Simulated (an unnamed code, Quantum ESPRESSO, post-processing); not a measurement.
Entries from a set of simulations; values are calculated unless marked as measured.

### Ballistic transmission: 3 layers of graphene between Cu(111) leads, 2.3 Å off each face

The cell holds 19 atoms: 13 Cu and 6 C. Its edges and angles: a = 2.574 Å, b = 2.574 Å, c = 36.479 Å, α = 90.0°, β = 90.0°, γ = 60.0°. It derives from C. Regions: left lead, 6 atoms (6 Cu); channel, 7 atoms (6 C and 1 Cu); right lead, 6 atoms (6 Cu). The structure is stacked along c, and the current runs across the ab planes.

- method: plane-wave DFT, PBE, GBRV ultrasoft pseudopotentials (and 3 further levels or steps)
- program: Quantum ESPRESSO 7.5, the unnamed code and post-processing
- settings of one run: cutoff 40 Ry, smearing, Marzari-Vanderbilt smearing, smearing width 0.01 Ry, SCF threshold 1.00e-7 Ry, gbrv-pbe-1.5 potentials, 11×11×1 k-mesh, mpi ranks 4, pools 4, omp threads 1, 3 layers
- notes: The program’s warnings: large negative density. Points with over 2.5 times the mean carry 33 % of T, so the mean leans on few points, and the mesh was not tested. The geometry is as built, not relaxed, and the leads are short.
- conductance from T at the Fermi level, a cell (G₀ = 2e²/h): 6.2e-4 G₀
- conductance per area: 0.833 S/μm²
- lead channels per spin: 0.81
- the same conductance by the unnamed code: 7.1e-4 G₀

The junction conducts 6.2e-4 G₀ a cell at the Fermi level (PBE, GBRV ultrasoft). At the Fermi level the junction passes 0.076 % of what the leads offer, the tunnelling regime.

Wall times in the study that this comes from, which may hold more runs than are used here (PBE, Cu13C6, 19 atoms), on shared hosts:

| program | run | k-mesh | cutoff | hardware | wall time |
| --- | --- | --- | --- | --- | --- |
| unnamed code | SCF and transmission | 11×11×1 | 420 eV | 4 threads of Arm Neoverse V2 | 25 s |

Each time is that of one step. Some steps read the files of earlier runs, which need not all be listed here.

[Hosts, paths, dates, database ids (printed as entryN), source tags and the programs' standing remarks are cut or masked in the printed files.]

[Maps of the electrostatic potential energy from the unnamed code leave out the sawtooth potential of an applied field or a dipole correction, so their vacuum need not be flat; planar profiles and work functions include it.]
